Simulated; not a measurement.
# Scatterers in a linear Cu chain, part 5 of 5

Aim: how strongly do single defects scatter electrons in this chain?

DFT LDA, plane waves, PAW; relaxation of a chain's period (the session's first sound run).

So far, conductance of the junction (G₀): step 5 (transmission between the leads, 14 atoms, spin none, defect Li placed at the …) 0.991; step 8 (transmission between the leads, 13 atoms, spin collinear, defect one Cu …) 0.761.

## Step 10: The same system on other settings

This step: DFT LDA, plane waves, PAW; transmission of a junction in a chain; changed: scf.occupations.method = "cold", scf.occupations.width = 0.05.

System of this step: linear Cu chain, Li placed at the side, top site. The cell holds 14 atoms: 13 Cu and 1 Li. Its edges and angles: a = 7.500 Å, b = 7.500 Å, c = 28.793 Å, α = 90.0°, β = 90.0°, γ = 90.0°. Regions: held atoms, 7 atoms (7 Cu); free atoms, 7 atoms (6 Cu and 1 Li). Vacuum lies along a. The structure's axis is c.

The atoms of the transmission run (Li placed at the side, top site) are kept and the input is varied, to see whether the result depends on it. The ELF is not written this time.

input.yaml reads:

```yaml
crystal:
  lattice:
    - [7.5, 0.0, 0.0]
    - [0.0, 7.5, 0.0]
    - [0.0, 0.0, 28.7925090844]
  atoms:
    - { symbol: Cu, position: [0.5, 0.5, 1.0e-10] }
    - { symbol: Cu, position: [0.5, 0.5, 0.0769230771] }
    - { symbol: Cu, position: [0.5, 0.5, 0.1538461541] }
    - { symbol: Cu, position: [0.5, 0.5, 0.2307692311] }
    - { symbol: Cu, position: [0.5, 0.4405316395, 0.3096330544] }
    - { symbol: Cu, position: [0.5, 0.4928179724, 0.3890380741] }
    - { symbol: Cu, position: [0.5, 0.4213576495, 0.4668586581] }
    - { symbol: Cu, position: [0.5, 0.5321598174, 0.5409776233] }
    - { symbol: Cu, position: [0.5, 0.4809589687, 0.6200829003] }
    - { symbol: Cu, position: [0.5, 0.595616175, 0.6935197777] }
    - { symbol: Cu, position: [0.5, 0.5, 0.7692307691] }
    - { symbol: Cu, position: [0.5, 0.5, 0.8461538461] }
    - { symbol: Cu, position: [0.5, 0.5, 0.9230769231] }
    - { symbol: Li, position: [0.5, 0.7242625895, 0.4577517838] }
kpoints:
  mp_grid: { grid: [1, 1, 5] }
scf:
  occupations: { method: cold, width: 0.05 }
hamiltonian:
  xc: lda
output:
  transmission:
    e_range: [-2, 2]
    de: 0.035
    kmesh: [1, 1]
    reduced_basis: true
    leads: [[12, 0]]
  dos: { projected: true, e_range: [-4, 3] }
  write_potential: true
  write_density: true
  volumetric_format: npy
```

Started as:

```sh
$ dft run input.yaml --threads 4 --pin off --max-ram 8192MiB --backend cpu --events-out ev --progress --plain --runs-dir out
```

Numbers of over 12 decimals in the logs are rounded to 6 here.

Log:

```text
[...]
Crystal: 14 atoms, lattice volume = 1619.579 Å³
Basis set: ecut = 420 eV, 31649 PW (Γ)
Bands: 150, of which v1, the nominal top of the filled ones, is band 125 counted from 1 (124 counted from 0)
Symmetry: 2 space group operations
[...]
k-points: 3 of 5 (time reversal used)
[...]
SCF iter   1: F=—  HF=-85393.787883 eV  |F-HF|=—  |Δ(HF+E_count)|=         —  Δρ=5.19e-3  dr2=9.28e-1  ethr=1.77e-3  ⟨swp⟩=7.3  Hψ=1937  notcnv=0  defer=20
[...]
SCF iter  24: F=-85393.717406 eV  HF=-85393.717406 eV  |F-HF|=7.71e-8  |Δ(HF+E_count)|=   2.90e-7  S|Δr|=    0.00e0  Δρ=1.12e-6  dr2=3.15e-8  ethr=4.00e-11  ⟨swp⟩=1.0  Hψ=977  notcnv=0
SCF 1 converged in 24 iterations: F = -85393.717406 eV  dr2 = 3.15e-8
[...]
transmission: 36 of 216 steps passed
transmission: 72 of 216 steps passed
[...]
transmission: 216 of 216 steps passed
SCF converged after 24 iterations
Stability not checked: this state was not tested for a lower state beside it, because cold or Methfessel-Paxton smearing, or corrected tetrahedra, fill the levels in a way that the test cannot read (fill_not_monotonic; see scf.lower_state_search)
Free energy (F): -85393.717406 eV
[...]
Internal energy: -85393.735349 eV  (E = F + TS)
E sigma→0 (E₀):  -85393.723387 eV
Entropy (-TS):   0.017943 eV (1.282 meV/atom)
Fermi energy:    -3.103104 eV
Step filling:    the computed levels leave a gap of 0.0593 eV = 1.2 smearing widths at the electron count; against every level under it full and every level over it empty, smearing changes F+E_penalty+E_count by +20.213 meV and its σ→0 estimate by +14.231 meV
[...]
--- Band table (eV) ---
  k-point 0: bands = [... 121 lower, -3.3189, -3.1639, -3.1473, -3.1362, -2.6570, -2.6113, -1.3791, -1.2323, ... 21 higher]
  k-point 1: bands = [... 121 lower, -3.3175, -3.1639, -3.1475, -3.1367, -2.8772, -2.3630, -1.4666, -1.3513, ... 21 higher]
  k-point 2: bands = [... 121 lower, -3.2649, -3.1641, -3.1504, -3.1375, -3.0769, -2.0747, -1.7594, -1.3615, ... 21 higher]
--- Transmission ---
  basis      : 497 plane waves across, 36 finite elements along
  points     : 1, standing for a mesh of 1 x 1
[...]
filled         : 80.8 meV under the level at which it is neutral
    channels       : 4.000000e0 a spin
[...]
junction   : crystal 0 to crystal 0, 0.41 to 26.99 Å
    transmission   : 9.984959e-1 a spin
[...]
conductance    : 1.3737e14 S/m² at 300 K (1.3742e14 on every other energy)
[...]
resistance     : 5.1668e-3 Ω µm² beyond half of each lead's own
```

It took 1.9 min on 4 threads of Arm Neoverse V1, shared host; peak memory 3.1 GiB.

This step gave:

| Property | Result |
| --- | --- |
| energy at zero smearing | -85393.7234 eV |
| transmission at the energy nearest the Fermi level, one spin | 0.9985 |
| channels at the energy nearest the Fermi level, one spin | 4 |
| step of the lead's Hamiltonian | 32.9 meV |
| conductance of the junction | 0.9973 G₀ |

Table of transmission, one spin by energy, zero at the Fermi level:

| energy (eV) | transmission, one spin |
| --- | --- |
| -2.00 | 0.0466 |
| -1.90 | 0.382 |
| -1.79 | 0.611 |
| -1.69 | 0.419 |
| -1.58 | 1.02 |
| -1.48 | 1.24 |
| -1.37 | 1.32 |
| -1.26 | 1.70 |
| -1.23 | 0.960 |
| -1.12 | 1.95 |
| -1.02 | 1.53 |
| -0.92 | 1.48 |
| -0.84 | 1.89 |
| -0.81 | 1.71 |
| -0.74 | 1.92 |
| -0.70 | 1.56 |
| -0.64 | 1.39 |
| -0.60 | 1.38 |
| -0.49 | 1.17 |
| -0.39 | 1.03 |
| -0.28 | 1.00 |
| -0.18 | 1.00 |
| -0.07 | 1.00 |
| -0.01 | 0.998 |
| 0.07 | 0.991 |
| 0.17 | 0.986 |
| 0.28 | 0.985 |
| 0.38 | 0.986 |
| 0.48 | 0.988 |
| 0.59 | 0.992 |
| 0.69 | 0.995 |
| 0.80 | 0.997 |
| 0.91 | 0.996 |
| 1.01 | 0.992 |
| 1.11 | 0.983 |
| 1.22 | 0.969 |
| 1.36 | 0.943 |
| 1.47 | 0.920 |
| 1.57 | 0.895 |
| 1.68 | 0.880 |
| 1.78 | 0.734 |
| 1.89 | 0.757 |
| 1.99 | 0.727 |

Table of open channels of the lead, one spin by energy, zero at the Fermi level:

| energy (eV) | open channels of the lead, one spin |
| --- | --- |
| -2.000 | 1 |
| -1.790 | 3 |
| -1.615 | 3 |
| -1.405 | 3 |
| -1.195 | 3 |
| -0.985 | 4 |
| -0.810 | 6 |
| -0.600 | 6 |
| -0.390 | 4 |
| -0.215 | 4 |
| -0.005 | 4 |
| 0.205 | 1 |
| 0.415 | 1 |
| 0.590 | 1 |
| 0.800 | 1 |
| 1.010 | 1 |
| 1.185 | 1 |
| 1.395 | 1 |
| 1.605 | 1 |
| 1.815 | 1 |

It took 1.9 min against 1.9 min for the run it varies, and the conductance is 0.997 G₀ against 0.991 G₀.

The two runs compared:

| quantity | this run | the run it varies | difference |
| --- | --- | --- | --- |
| transmission at the energy nearest the Fermi level, one spin | 0.99850 | 0.99111 | 0.00739 |
| channels at the energy nearest the Fermi level, one spin | 4 | 1 | 3 |
| conductance of the junction (G₀) | 0.99729 | 0.99148 | 0.00581 |

One result that differs is the channels at the energy nearest the Fermi level, one spin, 4 against 1.

## Step 11: Outcome

```
conductance of the perfect wire                                  : 1.13 G₀
conductance, Li placed at the side, top site                     : 0.991 G₀
thermopower, Li placed at the side, top site                     : 0.369 μV/K
conductance, one Cu replaced by Pt                               : 0.761 G₀
thermopower, one Cu replaced by Pt                               : 9.95 μV/K
spin polarisation of T at the Fermi level, one Cu replaced by Pt : 65.8 %
```

The lowest conductance comes with one Cu replaced by Pt (0.761 G₀) and the highest with Li placed at the side, top site (0.991 G₀). With Li placed at the side, top site, 81 % of the conductance of that run's own lead (1.22 G₀) is left. With one Cu replaced by Pt, 63 % of the conductance of that run's own lead (1.21 G₀) is left. Transport is coherent and elastic here: the atoms are frozen, so scattering by vibrations plays no part. With Li placed at the side, top site several atoms of the wire itself moved far in the relaxation, so the changed stretch between the held leads may scatter as well as the defect. Adsorbates are named by the site where they were placed; the distances after each relaxation show where they ended. The free region is short: held atoms still bear up to 0.6 eV/Å after a relaxation, and in that cell it isn't centred on the defect. Spin-orbit coupling is left out, which matters for the bands of heavy atoms. No search over magnetic orders was made; another may lie lower. In 1 run the program finds the step of the lead's Hamiltonian too large, so longer leads may change the transmission. One term of the program's error estimate for a conductance, of a junction or of the perfect wire, reaches 37 % in this session. The adsorbed Li moved by 0.8 Å in the relaxation, so the site named is where it was put. The program marked the mesh across the current as unconverged (a run): one point across may be too few, as where atoms come near their images or a face has no vacuum. Conductances of a perfect chain off the multiples of half a G0 come from band edges within the thermal window; the square box also splits pairs of bands that an isolated chain keeps degenerate, which moves such edges. The lead's cell of one atom keeps the chain straight and evenly spaced; a zigzag or dimerised form may lie lower.

[Logs are printed without paths, hosts, clocks, repeated set-up lines and the standing remarks that a program may print on its own settings, such as how far it seeks lower states.]

[Hosts, paths, dates, database ids (printed as entryN), source tags and the programs' standing remarks are cut or masked in the printed files.]
